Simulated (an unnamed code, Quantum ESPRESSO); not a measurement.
# TiRe in the Bh ordering: electron–phonon coupling with Quantum ESPRESSO

Wanted: phonons, linewidths and couplings of TiRe in the Bh ordering from a second program. The first relaxation steps of the session are not shown, so no cell shown is the starting entry, unless a step says so.

Calculated with the unnamed code and Quantum ESPRESSO 7.5; DFT PBEsol, scalar-relativistic, plane waves, PAW, in the first sound run; inputs show where later runs differ.

The structure was built from a prototype and need not be the compound's stable phase.

## 1. The cell after earlier relaxation steps

Symmetry: P-6m2, No. 187, hexagonal system. The conventional cell has a = 2.724 Å, b = 2.724 Å, c = 4.722 Å, α = 90.00°, β = 90.00°, γ = 120.00°. Nearest to Re lie 6 Re at 2.72 Å and 6 Ti at 2.84 Å. Nearest to Ti lie 6 Ti at 2.72 Å and 6 Re at 2.84 Å. Farther neighbours are not listed.

## 2. Tight relaxation

Phonons are second derivatives about the minimum, so the remaining forces must be small: the thresholds are tightened. Earlier relaxation steps are not shown.

The input, input.yaml:

```yaml
crystal:
  lattice:
    - [2.7242193863, -2.7702e-06, 0.0]
    - [-1.3621072941, 2.3592445791, 0.0]
    - [0.0, 0.0, 4.7216914836]
  atoms:
    - { symbol: Re, position: [0.3333333333, 0.6666666667, 0.25] }
    - { symbol: Ti, position: [0.6666666667, 0.3333333333, 0.75] }
kpoints:
  mp_grid: { grid: [12, 12, 6] }
hamiltonian:
  xc: pbesol
scf:
  occupations: { method: methfessel_paxton, width: 0.2 }
output:
  forces: true
  stress: true
  eigenvalues: true
relax:
  adjacent_minimum: "off"
  f_tol: 0.001
  max_steps: 60
  cell: { stress_tol: 0.01 }
```

Launch:

```sh
> dft run input.yaml --threads 4 --pin off --max-ram 8192MiB --backend cpu --events-out ev --progress --plain --runs-dir out
```

Numbers of over 12 decimals in the logs are rounded to 6 here.

Output:

```text
[the first part of the log is left out]
  E_xc         = -498.433455
  E_vxc        = -426.266531  (∫ρ·V_xc dr)
  E_paw        = -9554.109658  (= ΣΔE_a)
  E_vpaw       = -317.121130  (= ΣTr[D̂ρ^β])
  E_aug_tail   = 0.000037  (compensation charges beyond the density's cutoff)
  E_ewald      = -3073.165255
  E_core_change = 0.372646  (= ΣΔE_core)
  E_smearing   = -0.002702  (= −TS)
  E_closure    = 0.000000  (closes the sum)
  Σ components = -13210.978812   (vs F -13210.978812, Δ=0.00e0)
--- Forces (eV/Å), atoms counted from 1 ---
  atom   1  Re    -0.00000000    -0.00000000    -0.00000000
  atom   2  Ti     0.00000000     0.00000000     0.00000000
  max |Σ_I F_I| component: 4.16e-17 eV/Å
--- Stress (GPa, compression-positive) ---
       -0.001432       0.000000      -0.000000
        0.000000      -0.001432      -0.000000
       -0.000000      -0.000000       0.000745
  P = ⅓ Tr σ = -0.0007 GPa (-0.007 kbar)
--- Band table (eV; the first three rows and the last of 76) ---
  k-point 0: bands = ["-60.4722", "-36.9728", "-22.4332", "-21.8285", "-21.8285", "-13.2929", "-12.8610", "-12.8610", "10.7708", "14.3630", "18.1289", "18.1289", "18.7459", "19.3430", "20.4278", "20.4278", "20.7683", "20.7683"]
  k-point 1: bands = ["-60.4722", "-36.9732", "-22.4286", "-21.8284", "-21.8284", "-13.3043", "-12.8611", "-12.8611", "10.9653", "14.4028", "18.1003", "18.1003", "18.2850", "19.1478", "20.1895", "20.1895", "21.1054", "21.1054"]
  k-point 2: bands = ["-60.4722", "-36.9740", "-22.4193", "-21.8283", "-21.8283", "-13.3272", "-12.8614", "-12.8614", "11.4197", "14.4847", "17.2565", "18.0498", "18.0498", "18.9319", "19.9377", "19.9377", "21.6279", "21.6279"]
  k-point 75: bands = ["-60.3736", "-36.7730", "-22.5459", "-22.5383", "-22.2526", "-13.5154", "-13.5070", "-13.1381", "16.0558", "16.3069", "16.7002", "16.7055", "17.2360", "19.0703", "20.2853", "20.4627", "22.8319", "23.1168"]
--- Relaxed structure (4 steps of the walk, 3 accepted, 1 SCFs on fresh bases) ---
  F+E_penalty+E_count = -13210.97881222 eV   max|allowed force component| = 3.469e-17 eV/Å   (the final SCF, on the basis selected at the relaxed cell)
  cell:  # Å, volume = 30.3368 Å³
    - [2.725967, -2.77196916594809e-6, 0.0]
    - [-1.362981, 2.360758, 0.0]
    - [0.0, 0.0, 4.714088]
  atoms:
    - { symbol: Re, position: [0.333333, 0.666667, 0.25] }
    - { symbol: Ti, position: [0.666667, 0.333333, 0.750000] }
```

The job ended after 5.6 s (4 threads of Arm Neoverse V1, shared host; peak memory 0.39 GiB; 20 s of CPU time).

Step by step:

```tsv
step	energy less that of the first step (eV)	largest force component (eV/Å)	pressure (GPa)	volume (Å³)
1	0.0000	0.0000	-0.04	30.35
2	0.0000	0.0000	0.10	30.33
3	0.0000	0.0000	-0.26	30.37
4	0.0000	0.0000	0.00	30.34
5	0.0000	0.0000	0.00	30.34
```

The log counts 1 steps on a newly chosen plane-wave basis, not all of them marked here; energy and pressure can jump at such steps. Relaxation step 3 was tried and not accepted.

```tsv
conventional cell, symmetrised	before	after	change
a (Å)	2.724	2.726	+0.1 %
b (Å)	2.724	2.726	+0.1 %
c (Å)	4.722	4.714	-0.2 %
volume (Å³/atom)	15.17	15.17	-0.0 %
```

The relaxed structure:

```xyz
2
Lattice="2.7260 0.0000 0.0000 -1.3630 2.3608 0.0000 0.0000 0.0000 4.7141" Properties=species:S:1:pos:R:3 pbc="T T T"
Re    0.0000    1.5738    1.1785
Ti    1.3630    0.7869    3.5356
```

Numbers from this step:

```yaml
pressure: -7.06e-4 GPa
volume_per_atom: 15.17 Å³
metallic_on_mesh: yes
gap_on_the_k_mesh: 0 eV
```

The largest force is now zero by symmetry and the largest stress component 0.0014 GPa.

## 3. Second program, ground state

ph.x needs a tightly converged ground state on the same k mesh; the cell is that of the step before.

This step: DFT PBEsol, scalar-relativistic, plane waves, GBRV ultrasoft pseudopotentials (Quantum ESPRESSO 7.5).

The input, pw.in:

```
&CONTROL
  calculation = 'scf'
  prefix      = 'x'
  outdir      = './tmp'
  pseudo_dir  = './pseudo'
  tprnfor     = .true.
  tstress     = .true.
/
&SYSTEM
  ibrav       = 0
  nat         = 2
  ntyp        = 2
  ecutwfc     = 45.0
  ecutrho     = 360.0
  occupations = 'smearing'
  smearing    = 'gaussian'
  degauss     = 0.01469973
  nbnd        = 23
/
&ELECTRONS
  conv_thr    = 1.0d-11
  mixing_beta = 0.5
/
ATOMIC_SPECIES
 Re    186.2070  Re.upf
 Ti     47.8670  Ti.upf
CELL_PARAMETERS angstrom
     2.725966899   -0.000002772    0.000000000
    -1.362981049    2.360757970    0.000000000
     0.000000000    0.000000000    4.714088448
ATOMIC_POSITIONS crystal
 Re     0.333333333   0.666666667   0.250000000
 Ti     0.666666667   0.333333333   0.750000000
K_POINTS automatic
 8 8 4 0 0 0
```

Launch:

```sh
> OMP_NUM_THREADS=1 mpirun -n 4 pw.x -nk 4 -in pw.in > pw.x.log
```

Output:

```text
Program PWSCF v.7.5

     This program is part of the open-source Quantum ESPRESSO suite
     for quantum simulation of materials; please cite
         "P. Giannozzi et al., J. Phys.:Condens. Matter 21 395502 (2009);
         "P. Giannozzi et al., J. Phys.:Condens. Matter 29 465901 (2017);
         "P. Giannozzi et al., J. Chem. Phys. 152 154105 (2020);
     in publications or presentations arising from this work. More details at

     Message from routine setup:
     using ibrav=0 with symmetry is DISCOURAGED, use correct ibrav instead

     G-vector sticks info
     --------------------
     sticks:   dense  smooth     PW     G-vecs:    dense   smooth      PW
     Sum         661     313    109                23609     8211    1485

     Using Slab Decomposition

     bravais-lattice index     =            0
     lattice parameter (alat)  =       5.1513  a.u.
     unit-cell volume          =     204.7228 (a.u.)^3
     number of atoms/cell      =            2
     number of atomic types    =            2
     number of electrons       =        27.00
     number of Kohn-Sham states=           23
     kinetic-energy cutoff     =      45.0000  Ry
     charge density cutoff     =     360.0000  Ry
     scf convergence threshold =      1.0E-11
     mixing beta               =       0.5000
     number of iterations used =            8  plain     mixing
     Exchange-correlation= SLA  PW   PSX  PSC
                           (   1   4  10   8   0   0   0)

     celldm(1)=   5.151331  celldm(2)=   0.000000  celldm(3)=   0.000000
     celldm(4)=   0.000000  celldm(5)=   0.000000  celldm(6)=   0.000000

     crystal axes: (cart. coord. in units of alat)
               a(1) = (   1.000000  -0.000001   0.000000 )
               a(2) = (  -0.499999   0.866026   0.000000 )
               a(3) = (   0.000000   0.000000   1.729327 )

     reciprocal axes: (cart. coord. in units 2 pi/alat)
               b(1) = (  1.000001  0.577349 -0.000000 )
               b(2) = (  0.000001  1.154701 -0.000000 )
               b(3) = ( -0.000000 -0.000000  0.578260 )

     PseudoPot. # 1 for Re read from file:
     ./pseudo/Re.upf
     Pseudo is Ultrasoft + core correction, Zval = 15.0
     Using radial grid of  981 points,  8 beta functions with:
                l(1) =   0
                l(2) =   0
                l(3) =   1
                l(4) =   1
                l(5) =   2
                l(6) =   2
                l(7) =   3
                l(8) =   3
     Q(r) pseudized with  8 coefficients,  rinner =    1.150   1.150   1.150
                                                       1.150   1.150   1.150
                                                       1.150

     PseudoPot. # 2 for Ti read from file:
     ./pseudo/Ti.upf
     Pseudo is Ultrasoft + core correction, Zval = 12.0
     Using radial grid of  851 points,  6 beta functions with:
                l(1) =   0
                l(2) =   0
                l(3) =   1
                l(4) =   1
                l(5) =   2
                l(6) =   2
     Q(r) pseudized with  6 coefficients,  rinner =    1.000   1.000   1.000
                                                       1.000   1.000

     atomic species   valence    mass     pseudopotential
     Re               15.00   186.20700     Re( 1.00)
     Ti               12.00    47.86700     Ti( 1.00)

      6 Sym. Ops. (no inversion) found ( 3 have fractional translation)

   Cartesian axes

     site n.     atom                  positions (alat units)
         1        Re     tau(   1) = (   0.0000006   0.5773503   0.4323318  )
         2        Ti     tau(   2) = (   0.5000003   0.2886746   1.2969953  )

     number of k points=    36  Gaussian smearing, width (Ry)=  0.0147
                       cart. coord. in units 2pi/alat
        k(    1) = (   0.0000000   0.0000000   0.0000000), wk =   0.0078125
        k(    2) = (   0.0000000   0.0000000   0.1445649), wk =   0.0156250
        k(    3) = (   0.0000000   0.0000000  -0.2891298), wk =   0.0078125
        k(    4) = (   0.0000001   0.1443376   0.0000000), wk =   0.0468750
        k(    5) = (   0.0000001   0.1443376   0.1445649), wk =   0.0937500
        k(    6) = (   0.0000001   0.1443376  -0.2891298), wk =   0.0468750
        k(    7) = (   0.0000003   0.2886751   0.0000000), wk =   0.0468750
        k(    8) = (   0.0000003   0.2886751   0.1445649), wk =   0.0937500
        k(    9) = (   0.0000003   0.2886751  -0.2891298), wk =   0.0468750
        k(   10) = (   0.0000004   0.4330127   0.0000000), wk =   0.0468750
        k(   11) = (   0.0000004   0.4330127   0.1445649), wk =   0.0937500
        k(   12) = (   0.0000004   0.4330127  -0.2891298), wk =   0.0468750
        k(   13) = (  -0.0000006  -0.5773503   0.0000000), wk =   0.0234375
        k(   14) = (  -0.0000006  -0.5773503   0.1445649), wk =   0.0468750
        k(   15) = (  -0.0000006  -0.5773503  -0.2891298), wk =   0.0234375
        k(   16) = (   0.1250002   0.2165062   0.0000000), wk =   0.0468750
[...]
k(   29) = (   0.1249996  -0.3608440   0.1445649), wk =   0.0937500
        k(   30) = (   0.1249996  -0.3608440  -0.2891298), wk =   0.0468750
        k(   31) = (   0.2500004   0.4330124   0.0000000), wk =   0.0468750
        k(   32) = (   0.2500004   0.4330124   0.1445649), wk =   0.0937500
        k(   33) = (   0.2500004   0.4330124  -0.2891298), wk =   0.0468750
        k(   34) = (   0.2500006   0.5773500   0.0000000), wk =   0.0468750
        k(   35) = (   0.2500006   0.5773500   0.1445649), wk =   0.0937500
        k(   36) = (   0.2500006   0.5773500  -0.2891298), wk =   0.0468750

     Dense  grid:    23609 G-vectors     FFT dimensions: (  32,  32,  54)

     Smooth grid:     8211 G-vectors     FFT dimensions: (  24,  24,  40)

     Check: negative core charge=   -0.000007

     Initial potential from superposition of free atoms

     starting charge      25.4999, renormalised to      27.0000

     negative rho (up, down):  1.421E-01 0.000E+00
     Starting wfcs are   23 randomized atomic wfcs

     Self-consistent Calculation

     iteration #  1     ecut=    45.00 Ry     beta= 0.50
     Davidson diagonalization with overlap
     ethr =  1.00E-02,  avg # of iterations =  4.5

     negative rho (up, down):  1.533E-01 0.000E+00

     total energy              =    -305.77234827 Ry
     estimated scf accuracy    <       6.40145051 Ry

     iteration #  2     ecut=    45.00 Ry     beta= 0.50
     Davidson diagonalization with overlap
     ethr =  1.00E-02,  avg # of iterations =  3.5

[...]
iteration # 22     ecut=    45.00 Ry     beta= 0.50
     Davidson diagonalization with overlap
     ethr =  1.00E-13,  avg # of iterations =  2.0

     negative rho (up, down):  1.398E-01 0.000E+00

     End of self-consistent calculation

          k = 0.0000 0.0000 0.0000 (  1051 PWs)   bands (ev):

   -60.4201 -36.7858 -22.2817 -21.7305 -21.7305 -13.0951 -12.6715 -12.6715
    10.9438  14.5552  18.2802  18.2802  18.9501  19.5500  20.6285  20.6285
    20.9618  20.9618  23.1251  23.1251  28.4424  33.7648  35.1194

          k = 0.0000 0.0000 0.1446 (  1063 PWs)   bands (ev):

   -60.4202 -36.7866 -22.2725 -21.7304 -21.7304 -13.1178 -12.6718 -12.6718
    11.3477  14.6392  17.9823  18.2265  18.2265  19.2347  20.2485  20.2485
    21.5583  21.5583  23.0491  23.0491  30.1941  33.2439  35.1727

          k = 0.0000 0.0000-0.2891 (  1076 PWs)   bands (ev):

   -60.4202 -36.7874 -22.2633 -21.7303 -21.7303 -13.1404 -12.6720 -12.6720
    11.8552  14.7313  16.9265  18.1806  18.1806  19.0467  20.0394  20.0394
    22.1500  22.1500  22.7945  22.7945  32.2567  33.1820  35.1196

          k = 0.0000 0.1443 0.0000 (  1057 PWs)   bands (ev):

   -60.4075 -36.7602 -22.2580 -21.8849 -21.7663 -13.0770 -12.8147 -12.7029
    11.5843  15.0285  17.6743  18.3993  18.8684  19.3261  20.3351  20.6162
    20.7222  21.0126  23.2532  24.4019  28.3382  34.9224  35.9380

          k = 0.0000 0.1443 0.1446 (  1070 PWs)   bands (ev):

   -60.4075 -36.7609 -22.2503 -21.8852 -21.7662 -13.0957 -12.8139 -12.7033
    11.9836  15.0825  17.5590  17.7684  18.7987  18.8912  20.1577  20.4017
    21.4270  21.4896  23.0912  23.6422  30.2882  34.3060  36.0169

          k = 0.0000 0.1443-0.2891 (  1052 PWs)   bands (ev):

   -60.4074 -36.7616 -22.2425 -21.8856 -21.7661 -13.1141 -12.8132 -12.7037
    12.5097  15.0440  16.9004  17.7488  18.5055  18.7457  20.0128  20.2441
    22.1230  22.3357  22.6943  22.7838  32.7744  33.9009  35.5754

          k = 0.0000 0.2887 0.0000 (  1038 PWs)   bands (ev):

   -60.3767 -36.6980 -22.2469 -22.2004 -21.8519 -13.1519 -13.0329 -12.7780
    13.1058  15.7060  16.7989  17.3664  19.2617  19.9516  20.0039  20.5081
    20.8365  22.0396  23.4076  26.6865  28.0449  33.4774  35.2259

          k = 0.0000 0.2887 0.1446 (  1041 PWs)   bands (ev):

   -60.3767 -36.6983 -22.2482 -22.1961 -21.8518 -13.1494 -13.0415 -12.7787
    13.3994  15.6753  16.5684  17.5063  18.7317  19.8974  20.0479  20.5591
    21.4852  22.0655  23.1296  24.7134  30.4283  34.0228  35.1718

          k = 0.0000 0.2887-0.2891 (  1072 PWs)   bands (ev):

[...]
22.4708  22.5218  22.8255  22.8261  33.3298  33.3585  34.9374

          k = 0.0000 0.4330 0.0000 (  1036 PWs)   bands (ev):

[...]
22.6919  23.2822  23.4561  27.8098  28.7876  30.1963  33.7051

          k = 0.0000 0.4330 0.1446 (  1046 PWs)   bands (ev):

[...]
22.6315  23.0074  23.4641  25.4087  30.0823  31.5142  33.7362

          k = 0.0000 0.4330-0.2891 (  1030 PWs)   bands (ev):

[...]
23.0432  23.1532  23.3817  23.4465  31.2345  31.5500  34.5498

          k =-0.0000-0.5774 0.0000 (  1028 PWs)   bands (ev):

[...]
23.7941  24.0566  24.9249  26.2632  29.7342  29.7903  32.5915

          k =-0.0000-0.5774 0.1446 (  1030 PWs)   bands (ev):

[...]
23.8433  23.9975  24.0315  25.4643  29.4280  30.1143  33.5036

          k =-0.0000-0.5774-0.2891 (  1000 PWs)   bands (ev):

[...]
23.8885  23.8894  23.9871  23.9912  29.3471  30.2153  34.0676

          k = 0.1250 0.2165 0.0000 (  1047 PWs)   bands (ev):

[...]
20.6256  21.8350  23.2426  26.1466  28.1528  34.8848  35.8006

          k = 0.1250 0.2165 0.1446 (  1042 PWs)   bands (ev):

[...]
k = 0.1250 0.2165-0.2891 (  1058 PWs)   bands (ev):

[...]
k = 0.1250 0.3608 0.0000 (  1049 PWs)   bands (ev):

[...]
k = 0.1250 0.3608 0.1446 (  1050 PWs)   bands (ev):

[...]
k = 0.1250 0.3608-0.2891 (  1042 PWs)   bands (ev):

[...]
k = 0.1250 0.5052 0.0000 (  1038 PWs)   bands (ev):

[...]
k = 0.1250 0.5052 0.1446 (  1032 PWs)   bands (ev):

[...]
k = 0.1250 0.5052-0.2891 (  1030 PWs)   bands (ev):

[...]
k = 0.1250-0.5052 0.0000 (  1038 PWs)   bands (ev):

[...]
k = 0.1250-0.5052 0.1446 (  1032 PWs)   bands (ev):

[...]
k = 0.1250-0.5052-0.2891 (  1030 PWs)   bands (ev):

[...]
k = 0.1250-0.3608 0.0000 (  1049 PWs)   bands (ev):

[...]
k = 0.1250-0.3608 0.1446 (  1050 PWs)   bands (ev):

[...]
22.2425  22.8506  23.4975  25.5187  30.6353  32.7375  33.9254

          k = 0.1250-0.3608-0.2891 (  1042 PWs)   bands (ev):

[...]
22.9775  23.1835  23.2289  23.5096  32.4505  33.1094  34.8079

          k = 0.2500 0.4330 0.0000 (  1041 PWs)   bands (ev):

[...]
22.8330  23.3254  25.2589  28.7389  29.3329  30.6717  30.6742

          k = 0.2500 0.4330 0.1446 (  1038 PWs)   bands (ev):

[...]
22.1623  23.7450  25.4405  27.1394  29.3748  31.2445  32.6212

          k = 0.2500 0.4330-0.2891 (  1028 PWs)   bands (ev):

   -60.3329 -36.6086 -22.5535 -22.1711 -22.1201 -13.4260 -13.0709 -12.9624
    15.4579  15.8869  16.5518  17.7552  17.8875  19.0102  20.4371  20.6859
    23.3456  23.4540  25.4274  25.7972  30.2959  32.0019  33.2441

          k = 0.2500 0.5774 0.0000 (  1048 PWs)   bands (ev):

   -60.3239 -36.5900 -22.5587 -22.2911 -22.1011 -13.4400 -13.1847 -12.9561
    15.7556  15.9593  16.9621  17.4749  17.5672  19.5437  20.1096  22.3936
    22.6821  22.9733  26.2944  27.0796  28.7171  32.1060  32.1699

          k = 0.2500 0.5774 0.1446 (  1037 PWs)   bands (ev):

   -60.3239 -36.5899 -22.5600 -22.2917 -22.1031 -13.4365 -13.1837 -12.9501
    15.6435  16.1900  16.9425  17.1129  17.8730  19.2555  20.3758  21.7648
    22.6664  23.2823  26.5022  27.5029  29.2588  30.1847  31.7879

          k = 0.2500 0.5774-0.2891 (  1040 PWs)   bands (ev):

   -60.3239 -36.5898 -22.5614 -22.2922 -22.1051 -13.4331 -13.1825 -12.9441
    15.7129  16.0087  17.0058  17.2011  17.9714  19.0632  20.6459  20.8268
    23.1123  23.3465  26.9311  27.8221  28.6104  30.3981  31.7301

     the Fermi energy is    19.4830 ev

!    total energy              =    -309.51110567 Ry
     estimated scf accuracy    <          3.2E-12 Ry
     smearing contrib. (-TS)   =      -0.00400117 Ry
     internal energy E=F+TS    =    -309.50710451 Ry

     The total energy is F=E-TS. E is the sum of the following terms:
     one-electron contribution =     -55.87422521 Ry
     hartree contribution      =      42.37297669 Ry
     xc contribution           =     -70.13237589 Ry
     ewald contribution        =    -225.87348009 Ry

     convergence has been achieved in  22 iterations

     negative rho (up, down):  1.398E-01 0.000E+00

     Forces acting on atoms (cartesian axes, Ry/au):

     atom    1 type  1   force =     0.00000000    0.00000000    0.00000000
     atom    2 type  2   force =     0.00000000    0.00000000    0.00000000

     Total force =     0.000000     Total SCF correction =     0.000000

     Computing stress (Cartesian axis) and pressure

     negative rho (up, down):  1.398E-01 0.000E+00
          total   stress  (Ry/bohr**3)                   (kbar)     P=        5.09
   0.00005288   0.00000000   0.00000000            7.78        0.00        0.00
   0.00000000   0.00005288   0.00000000            0.00        7.78        0.00
  -0.00000000  -0.00000000  -0.00000190           -0.00       -0.00       -0.28

     Writing all to output data dir ./tmp/x.save/ :
     XML data file, charge density, pseudopotentials, collected wavefunctions

   JOB DONE.
```

This step gave:

| Item | Value |
| --- | --- |
| pressure | 0.5093 GPa |

With these potentials, mesh and smearing the cell is at 0.51 GPa.

(Continued in part 2 of 3.)

[Logs are printed without paths, hosts, clocks, repeated set-up lines and the standing remarks that a program may print on its own settings, such as how far it seeks lower states.]

[Hosts, paths, dates, database ids (printed as entryN), source tags and the programs' standing remarks are cut or masked in the printed files.]
